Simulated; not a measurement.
**What other settings do to the phonons of TaSb (built on the sites of a database entry of TaN)**

Wanted: the effect of changed and faulty phonon settings on TaSb (built on the sites of a database entry of TaN).

Program: an electronic-structure code. Level of theory: DFT LDA, scalar-relativistic, plane waves, norm-conserving pseudopotentials. Results are calculated unless marked as measured.

The structure was built from a prototype and need not be the compound's stable phase.

**1. Starting point**

Symmetry: P-6m2, No. 187, hexagonal system. The conventional cell has a = 3.523 Å, b = 3.523 Å, c = 3.733 Å, α = 90.00°, β = 90.00°, γ = 120.00°. Nearest to Ta lie 6 Sb at 2.76 Å. Nearest to Sb lie 6 Ta at 2.76 Å. Farther neighbours are not listed.

**2. Zone-centre response**

The cell comes from relaxations at this level that are not shown. The zone centre comes first: it holds the modes that light can see, as far as symmetry allows. No field response is asked, since the mesh shows no gap.

The input, input.yaml:

```yaml
crystal:
  lattice:
    - [3.5226379344, 0.0, 0.0]
    - [-1.7613189672, 3.0506939396, 0.0]
    - [0.0, 0.0, 3.7330307281]
  atoms:
    - { symbol: Ta, position: [0.3333333333, 0.6666666667, 0.5] }
    - { symbol: Sb, position: [0.0, 0.0, 0.0] }
kpoints:
  mp_grid: { grid: [12, 12, 10] }
hamiltonian:
  xc: lda
  pseudopotentials: { kind: nc }
scf:
  occupations: { method: methfessel_paxton, width: 0.15 }
output:
  eigenvalues: true
phonons:
  method: dfpt
```

Command:

```bash
$ dft run input.yaml --threads 4 --pin off --max-ram 7168MiB --backend cpu --events-out ev --progress --plain --runs-dir out
```

Numbers of over 12 decimals in the logs are rounded to 6 here.

The log of the run:

```text
zone centre: on kpoints.mp_grid the ground state, and the responses unless they are solved on pairs of k-points, stand on 258 of the mesh's 1440 k-points, reduced under 4 symmetry operations, with k and −k counted as one. Each operation leaves every solved displacement unchanged or reverses it
Engine: dft, aarch64-unknown-linux-gnu
Pseudopotentials: kind: nc
Pseudopotential: Ta, nc, valence charge 13, recommended cutoff 789.130201 eV (normal), Ta.nc.paw (PseudoDojo's, or run here from an input of PseudoDojo's: the run reads no file of this project's for it)
Pseudopotential: Sb, nc, valence charge 15, recommended cutoff 1142.878222 eV (normal), Sb.nc.paw (PseudoDojo's, or run here from an input of PseudoDojo's: the run reads no file of this project's for it)
Functional definition: SPW92
  exchange = slater_x
  correlation = pw_c
Crystal: 2 atoms, lattice volume = 40.117 Å³
Basis set: ecut = 1142.878222 eV, 3513 PW (Γ), exchange–correlation on 80×80×90 points (8 copies of the dense FFT grid, shifted against one another)
Bands: 18, of which v1, the nominal top of the filled ones, is band 14 counted from 1 (13 counted from 0)
Symmetry: 12 space group operations
k-points: 258 of 1440 (irreducible under 4 space group operations, time reversal used)
Non-local potential: Ta, projectors of the file, l = 0: 2, l = 1: 2, l = 2: 2, l = 3: 2
Non-local potential: Sb, projectors of the file, l = 0: 2, l = 1: 2, l = 2: 2
Initial density: superposition of atomic densities (chi_scale 0.1, normalization cell, long waves kept (reshape's long-wave potential 0.00 eV rms))
Initial wavefunctions: pseudopotential atomic-orbital guess
Functional: x = slater, c = lda
SCF iter   1: F=—  HF=-4241.810844 eV  |F-HF|=—  |Δ(HF+E_count)|=         —  Δρ=4.23e-2  dr2=1.20e0  ethr=3.10e-3  ⟨swp⟩=6.0  Hψ=24236  notcnv=0
preconditioner: auto → none  [metal: Δε(μ)=0.037 eV  Ē_g=7.075 eV  σ=0.150 eV  W_gap=0.21  n_scr=8 (ndim 8)  ℏωp=18.5 eV  f_vac=0.000  D(μ)=0.53/eV (n_scr^D=0)  sad-step TF]
SCF iter   2: F=—  HF=-4241.516202 eV  |F-HF|=—  |Δ(HF+E_count)|=   2.95e-1  S|Δr|=    0.00e0  Δρ=2.33e-2  dr2=3.51e-1  ethr=3.10e-3  ⟨swp⟩=2.0  Hψ=7493  notcnv=0
SCF iter   3: F=—  HF=-4241.400942 eV  |F-HF|=—  |Δ(HF+E_count)|=   1.15e-1  S|Δr|=    0.00e0  Δρ=7.19e-3  dr2=2.84e-2  ethr=1.25e-3  ⟨swp⟩=2.0  Hψ=8257  notcnv=0
SCF iter   4: F=—  HF=-4241.392545 eV  |F-HF|=—  |Δ(HF+E_count)|=   8.40e-3  S|Δr|=    0.00e0  Δρ=1.73e-3  dr2=8.92e-4  ethr=1.01e-4  ⟨swp⟩=2.0  Hψ=8844  notcnv=0
SCF iter   5: F=—  HF=-4241.392326 eV  |F-HF|=—  |Δ(HF+E_count)|=   2.19e-4  S|Δr|=    0.00e0  Δρ=2.74e-4  dr2=1.67e-5  ethr=3.19e-6  ⟨swp⟩=2.4  Hψ=7086  notcnv=0
SCF iter   6: F=—  HF=-4241.392328 eV  |F-HF|=—  |Δ(HF+E_count)|=   1.90e-6  S|Δr|=    0.00e0  Δρ=7.71e-5  dr2=1.05e-6  ethr=5.95e-8  ⟨swp⟩=2.1  Hψ=8156  notcnv=0
SCF iter   7: F=—  HF=-4241.392363 eV  |F-HF|=—  |Δ(HF+E_count)|=   3.48e-5  S|Δr|=    0.00e0  Δρ=2.50e-5  dr2=8.98e-8  ethr=3.77e-9  ⟨swp⟩=2.8  Hψ=9069  notcnv=0
SCF iter   8: F=—  HF=-4241.392363 eV  |F-HF|=—  |Δ(HF+E_count)|=   3.88e-8  S|Δr|=    0.00e0  Δρ=5.17e-6  dr2=4.61e-9  ethr=3.21e-10  ⟨swp⟩=2.1  Hψ=6535  notcnv=0
SCF iter   9: F=—  HF=-4241.392363 eV  |F-HF|=—  |Δ(HF+E_count)|=   1.91e-9  S|Δr|=    0.00e0  Δρ=5.77e-7  dr2=5.77e-11  ethr=1.65e-11  ⟨swp⟩=2.5  Hψ=8289  notcnv=0
SCF iter  10: F=-4241.392363 eV  HF=-4241.392363 eV  |F-HF|=9.09e-13  |Δ(HF+E_count)|=  1.09e-11  S|Δr|=    0.00e0  Δρ=5.54e-8  dr2=8.97e-13  ethr=1.00e-12  ⟨swp⟩=9.0  Hψ=32543  notcnv=0
SCF 1 converged in 10 iterations: F = -4241.392363 eV  dr2 = 8.97e-13
DFPT response loops at Γ: preconditioner auto → Kerker (q_TF=auto, 2.570 Å⁻¹) (partly filled bands, converged f_vac=0.000); β = 1.00, the filter's whole step (`scf.mixing.beta` (0.50) is not read by the response loops under this deck's `scf.mixing.preconditioner`; to damp them name `kerker` or `kerker_dos`, under which they read `scf.mixing.beta`, and type it under 1.00, their step now; both keys bind the ground state too); Broyden in place of MSR1
SCF converged after 10 iterations
Stability not checked: this state was not tested for a lower state beside it, because cold or Methfessel-Paxton smearing, or corrected tetrahedra, fill the levels in a way that the test cannot read (fill_not_monotonic; see scf.lower_state_search)
Free energy (F): -4241.392363 eV
Harris-Foulkes:  -4241.392363 eV  (|F-HF|=9.09e-13)
Internal energy: -4241.392842 eV  (E = F + TS)
E sigma→0 (E₀):  -4241.392483 eV
Entropy (-TS):   0.000479 eV (0.240 meV/atom)
Fermi energy:    16.648615 eV
--- Per-component energies (eV) ---
  E_band       = -210.755998
  E_kinetic    = 1917.150160
  E_local      = -2502.678083  (includes V_loc(G=0)·N_el)
  E_nonlocal   = -396.601609
  E_hartree    = 715.020048
  E_xc         = -1010.384470
  E_vxc        = -658.666539  (∫ρ·V_xc dr)
  E_ewald      = -2963.898888
  E_smearing   = 0.000479  (= −TS)
  E_closure    = 0.000000  (closes the sum)
  Σ components = -4241.392363   (vs F -4241.392363, Δ=0.00e0)
--- Band table (eV; the first three rows and the last of 258) ---
  k-point 0: bands = [... 10 lower, 13.8923, 15.0371, 15.0371, 15.7890, 17.8370, 17.8370, 21.7495, 21.7495]
  k-point 1: bands = [... 10 lower, 13.3534, 15.1044, 15.1044, 15.9636, 17.6409, 17.6409, 21.9024, 21.9024]
  k-point 2: bands = [... 10 lower, 12.1594, 15.2918, 15.2918, 16.3795, 17.2186, 17.2186, 22.0039, 22.0039]
  k-point 257: bands = [... 10 lower, 11.8400, 11.9625, 13.8332, 15.3456, 18.3808, 19.6030, 20.2381, 20.4553]
--- Phonons (Γ-DFPT): 4 representative perturbations + reference, on 258 of 1440 k-points (Σ response iterations 12) ---
  k mesh reduced under 4 symmetry operations, with k and −k counted as one. Each operation leaves every solved displacement unchanged or reverses it
  ASR residual: 1.368e-4 → 0.000e0 eV/Å²; symmetrization residual: 3.980e-5 eV/Å²
  ASR residual per site (eV/Å²): 3.54e-5 1.37e-4
  Γ frequencies (cm⁻¹): 0.00 0.00 0.00 198.06 198.06 215.22
  non-analytic LO–TO correction: not included (Born effective charges unavailable; polar crystals: no LO–TO splitting at Γ)
```

Elapsed: 92 s, on 4 threads of Arm Neoverse V1, shared host; peak memory 2.2 GiB; 5.9 min of CPU time.

The column dr2 measures how far the density is from self-consistency, as an energy; F and HF (Harris–Foulkes) agree once it is small.

Numbers from this step:

```yaml
volume_per_atom: 20.06 Å³
gap_on_the_k_mesh: 0 eV
sum_rule_residual_before_enforcement: 1.37e-4 eV/Å²
point_group: -6m2
highest_optical_mode_at_the_zone_centre_no_lo_to_term: 215.2 cm⁻¹
lowest_optical_zone_centre_mode: 198.1 cm⁻¹
```

Patterns of degenerate modes are one choice out of their space. The modes at Γ (shares of kinetic energy by element, %):

| mode | frequency (cm⁻¹) | symmetry | Ta % | Sb % |
| --- | --- | --- | --- | --- |
| 1 | 0.0 | acoustic | 60 | 40 |
| 2 | 0.0 | acoustic | 60 | 40 |
| 3 | 0.0 | acoustic | 60 | 40 |
| 4 | 198.1 | E' | 40 | 60 |
| 5 | 198.1 | E' | 40 | 60 |
| 6 | 215.2 | A2'' | 40 | 60 |

Displacements in mode 5 (198.1 cm⁻¹), the largest set to 1:
```
Ta1  0.00 -0.67  0.00
Sb2  0.00  1.00  0.00
```

Displacements in mode 6 (215.2 cm⁻¹), the largest set to 1:
```
Ta1  0.00  0.00 -0.67
Sb2  0.00  0.00  1.00
```

Before it was imposed, the acoustic sum rule was missed by 1.4e-4 eV/Å². Small misses are needed for a sound result but don't prove that mesh and cutoff are converged. The lowest optical mode is real, 198 cm⁻¹.

**3. The dispersion**

Stability and thermal properties need the whole zone. Linear response on a 3×3×2 q mesh gives force constants as far as a supercell of that size would.

input.yaml, the sections that differ from step 2:

```yaml
phonons:
  method: dfpt
  qmesh: [3, 3, 2]
  temperatures: { t_max: 1000, t_step: 50 }
  qpath:
    path:
      - [[0.0, 0.0, 0.0], [0.5, 0.0, 0.0], [0.33333333, 0.33333333, 0.0], [0.0, 0.0, 0.0], [0.0, 0.0, 0.5], [0.5, 0.0, 0.5], [0.33333333, 0.33333333, 0.5], [0.0, 0.0, 0.5]]
      - [[0.5, 0.0, 0.5], [0.5, 0.0, 0.0]]
      - [[0.33333333, 0.33333333, 0.5], [0.33333333, 0.33333333, 0.0]]
    npoints: 10
# crystal, kpoints, hamiltonian, scf, output: as in step 2
```

The log of the run:

```text
Warning: phonons: the dynamical matrix that this run interpolates holds no multipole term above the dipole-dipole one, and a site of this crystal is no centre of inversion, so its interpolated transverse optical and acoustic branches and sound speeds can stay off near Gamma, and the density of states and the thermodynamics with them. What a run solves at a wave vector of phonons.qpoints, Gamma apart, where the deck admits one, is free of this, and under fd what a larger phonons.supercell samples
[...]
Crystal: 2 atoms, lattice volume = 40.117 Å³
Basis set: ecut = 1142.878222 eV, 3513 PW (Γ), exchange–correlation on 80×80×90 points (8 copies of the dense FFT grid, shifted against one another)
Bands: 18, of which v1, the nominal top of the filled ones, is band 14 counted from 1 (13 counted from 0)
Symmetry: 12 space group operations
k-points: 114 of 1440 (time reversal used)
[...]
SCF iter   1: F=—  HF=-4241.810772 eV  |F-HF|=—  |Δ(HF+E_count)|=         —  Δρ=4.23e-2  dr2=1.20e0  ethr=3.10e-3  ⟨swp⟩=6.0  Hψ=10689  notcnv=0
[...]
SCF iter  10: F=-4241.392363 eV  HF=-4241.392363 eV  |F-HF|=0.00e0  |Δ(HF+E_count)|=  9.09e-12  S|Δr|=    0.00e0  Δρ=4.47e-8  dr2=8.22e-13  ethr=1.00e-12  ⟨swp⟩=9.0  Hψ=14163  notcnv=0
SCF 1 converged in 10 iterations: F = -4241.392363 eV  dr2 = 8.22e-13
[...]
iter 1 solved again at ethr=2.17e-8 eV; its pass at ethr=3.10e-3 eV (dr2=6.07e-6 eV) is discarded
SCF iter   1: F=—  HF=-4241.392324 eV  |F-HF|=—  |Δ(HF+E_count)|=         —  Δρ=3.15e-7  dr2=2.70e-11  ethr=2.17e-8  ⟨swp⟩=5.6  Hψ=20970  notcnv=0
eigensolver tolerance schedule: the retry pair's looser diagonalisation over-reported the residual by 224763.31 of it (diagonalisation noise at an unbounded share of the residual, at the tolerance the schedule requests for it); recorded, not acted on — ethr = c·dr2/N_el stays at c = 1.0e-1
[...]
SCF iter   2: F=—  HF=-4241.392363 eV  |F-HF|=—  |Δ(HF+E_count)|=   3.90e-5  S|Δr|=    0.00e0  Δρ=2.52e-7  dr2=3.55e-11  ethr=1.00e-12  ⟨swp⟩=4.8  Hψ=7267  notcnv=0
SCF iter   3: F=-4241.392363 eV  HF=-4241.392363 eV  |F-HF|=3.64e-12  |Δ(HF+E_count)|=  9.09e-12  S|Δr|=    0.00e0  Δρ=1.27e-7  dr2=4.55e-12  ethr=1.00e-12  ⟨swp⟩=4.4  Hψ=7775  notcnv=0
SCF 2 converged in 3 iterations: F = -4241.392363 eV  dr2 = 4.55e-12
phonons: the bands overlap, so this run is a metal and interpolates without the dipole-dipole term. If the crystal is really an insulator or semiconductor, its LO-TO splitting is missing
NSCF: frozen V_eff on 114 k-points
WARN: eigensolver did not converge in 8 slots of this pass, the one above among them; of largest residual over every band (k=59): 1 band(s) unlocked (lowest unlocked band 17, counted from 0; max residual 4.06e-3 eV among the unlocked bands, 4.06e-3 eV over every band); of lowest unlocked band (k=0): band 17
[...]
DFPT response loops at q = (0, 0, 0) (fractional): preconditioner auto → Kerker (q_TF=auto, 2.570 Å⁻¹) (partly filled bands, converged f_vac=0.000); β = 1.00, the filter's whole step (`scf.mixing.beta` (0.50) is not read by the response loops under this deck's `scf.mixing.preconditioner`; to damp them name `kerker` or `kerker_dos`, under which they read `scf.mixing.beta`, and type it under 1.00, their step now; both keys bind the ground state too); Broyden in place of MSR1
[...]
SCF converged after 10 iterations
[...]
Free energy (F): -4241.392363 eV
[...]
Internal energy: -4241.392842 eV  (E = F + TS)
E sigma→0 (E₀):  -4241.392483 eV
Entropy (-TS):   0.000479 eV (0.240 meV/atom)
Fermi energy:    16.648615 eV
[...]
--- Band table (eV; the first three rows and the last of 114) ---
  k-point 0: bands = [... 10 lower, 13.8923, 15.0371, 15.0371, 15.7890, 17.8370, 17.8370, 21.7495, 21.7495]
  k-point 1: bands = [... 10 lower, 13.3534, 15.1044, 15.1044, 15.9636, 17.6409, 17.6409, 21.9024, 21.9024]
  k-point 2: bands = [... 10 lower, 12.1594, 15.2918, 15.2918, 16.3795, 17.2186, 17.2186, 22.0039, 22.0039]
  k-point 113: bands = [... 10 lower, 11.3990, 12.2267, 13.6316, 15.8720, 18.1964, 18.8677, 20.5948, 21.3149]
--- Phonons (Γ-DFPT): 4 representative perturbations + reference (Σ response iterations 8) ---
  ASR residual: 1.108e-4 → 0.000e0 eV/Å²; symmetrization residual: 3.508e-6 eV/Å²
  ASR residual per site (eV/Å²): 1.79e-5 1.11e-4
  Γ frequencies (cm⁻¹): 0.00 0.00 0.00 198.06 198.06 215.22
--- Phonons (arbitrary-q DFPT): 6 irreducible q on the 3×3×2 mesh ---
  q = [0.0000, 0.0000, 0.0000] (star 1, of the zone-centre solve; hermiticity 5.66e-7, symmetrization 1.86e-14): -0.00 -0.00 -0.00 198.06 198.06 215.22
  q = [0.0000, 0.0000, -0.5000] (star 1, 4 solved perturbations in 744 linear systems a pass and spin channel, the states on 258 of 1440 k-point pairs; hermiticity 2.48e-12, symmetrization 1.26e-12, the responses' own estimated error 5.0e-4 eV/Å²): 136.46 136.46 144.15 144.15 161.39 200.06
  q = [0.0000, 0.3333, 0.0000] (star 6, 6 solved perturbations on 468 of 1440 k-point pairs; hermiticity 7.75e-7, symmetrization 2.02e-9, the responses' own estimated error 5.1e-4 eV/Å²): 56.51 116.49 118.77 192.10 197.36 206.93
[...]
sum rule: each row above includes the acoustic sum rule's correction from the zone centre's row sums; it moved no ω² by more than (0.50 cm⁻¹)²
  mesh force constants: q→R imaginary residual 0.00e0; ASR residual 1.108e-4 → 0.000e0 eV/Å²; symmetrization residual 1.243e-14 eV/Å²
  interpolated dispersion: 93 rows × 6 modes
  density of states and harmonic sums: on the 21×21×18 q-mesh, interpolated from the force constants of a 3×3×2 supercell (no non-analytic term)
  largest difference from the sums on the solved wave vectors: F 3.77e-2 eV, S 5.21e-5 and C_V 1.43e-5 eV/K
  zero-point energy: 0.055918 eV/cell   skipped modes (ω ≤ 0): 3   left out of the sums: 6.30e-5 of the cell's modes: C_V's classical limit lies that fraction below 3 k_B per atom; for a crystal, a wire or a layer, F and S can be off by more, and a phonons.interpolated_qmesh denser along its periods is the remedy for the sampling
```

The job ended after 8.7 min (4 threads; peak memory 2.7 GiB).

Numbers from this step:

- sum-rule residual before enforcement: 1.11e-4 eV/Å²
- lowest frequency on the path: 0 cm⁻¹
- highest frequency on the path or at a solved wavevector: 226.1 cm⁻¹
- mean frequency: 150.3 cm⁻¹
- Debye temperature (second moment): 297 K
- logarithmic mean frequency: 138.9 cm⁻¹
- lowest mode on the q mesh (acoustic modes at Γ apart): 56.51 cm⁻¹
- zero-point energy per atom: 27.96 meV
- heat capacity at 300 K: 23.77 J/(mol atoms K)
- vibrational entropy at 300 K: 35.67 J/(mol atoms K)

Frequencies (cm⁻¹) solved at each irreducible wavevector; negative means imaginary. Frequencies by wavevector, by row:

| q in reciprocal lattice units | star | mode 1 | mode 2 | mode 3 | mode 4 | mode 5 | mode 6 |
| --- | --- | --- | --- | --- | --- | --- | --- |
| 0 0 0 | 1 | 0 | 0 | 0 | 198.1 | 198.1 | 215.2 |
| 0 0 -0.5 | 1 | 136.5 | 136.5 | 144.2 | 144.2 | 161.4 | 200.1 |
| 0 0.3333 0 | 6 | 56.5 | 116.5 | 118.8 | 192.1 | 197.4 | 206.9 |
| 0 0.3333 -0.5 | 6 | 79.7 | 104.8 | 140.6 | 158.4 | 214 | 219.9 |
| 0.3333 0.3333 0 | 2 | 86.9 | 133.2 | 164.1 | 184.2 | 186 | 204.7 |
| 0.3333 0.3333 -0.5 | 2 | 71.6 | 82.2 | 128.3 | 184 | 221.8 | 222.4 |

Symmetry leaves 6 wavevectors to solve. The lowest mode among them, the acoustic zeros apart, lies at q = (0, 0.333, 0) and is real, 56.5 cm⁻¹.

**4. Test: finite displacements in a 5×5×3 supercell**

The change under test: finite displacements in a 5×5×3 supercell. Against the base run the input also has a cap on SCF iterations.

Changes to input.yaml since step 3:

```diff
@@ -15,2 +15,3 @@
   occupations: { method: methfessel_paxton, width: 0.15 }
+  max_iter: 90
 output:
@@ -18,4 +19,4 @@
 phonons:
-  method: dfpt
-  qmesh: [3, 3, 2]
+  method: fd
+  supercell: [5, 5, 3]
   temperatures: { t_max: 1000, t_step: 50 }
```

The log of the run:

```text
Error: 3 input errors — fix all and re-run
  1. invalid value for `phonons.supercell`: axis 0: the count 5 must divide kpoints.mp_grid.grid dimension 12 — the displaced supercells solve the k-mesh folded onto them, whose points must be the deck's own; the next dimension that the batch's repeats divide is 15
  2. invalid value for `phonons.supercell`: axis 1: the count 5 must divide kpoints.mp_grid.grid dimension 12 — the displaced supercells solve the k-mesh folded onto them, whose points must be the deck's own; the next dimension that the batch's repeats divide is 15
  3. invalid value for `phonons.supercell`: axis 2: the count 3 must divide kpoints.mp_grid.grid dimension 10 — the displaced supercells solve the k-mesh folded onto them, whose points must be the deck's own; the next dimension that the batch's repeats divide is 12
```

It took 0.01 s on 4 threads; peak memory 0.15 GiB.

The program refused the input before any cycle.

The program's message: “Error: 3 input errors — fix all and re-run
  1. invalid value for `phonons.supercell`: axis 0: the count 5 must divide kpoints.mp_grid.grid dimension 12 — the displaced supercells solve the k-mesh fol …”

The fault put into the input: a supercell that doesn't divide the k mesh.

(Part 1 of 2 ends here.)

[Logs are printed without paths, hosts, clocks, repeated set-up lines and the standing remarks that a program may print on its own settings, such as how far it seeks lower states.]

[Hosts, paths, dates, database ids (printed as entryN), source tags and the programs' standing remarks are cut or masked in the printed files.]
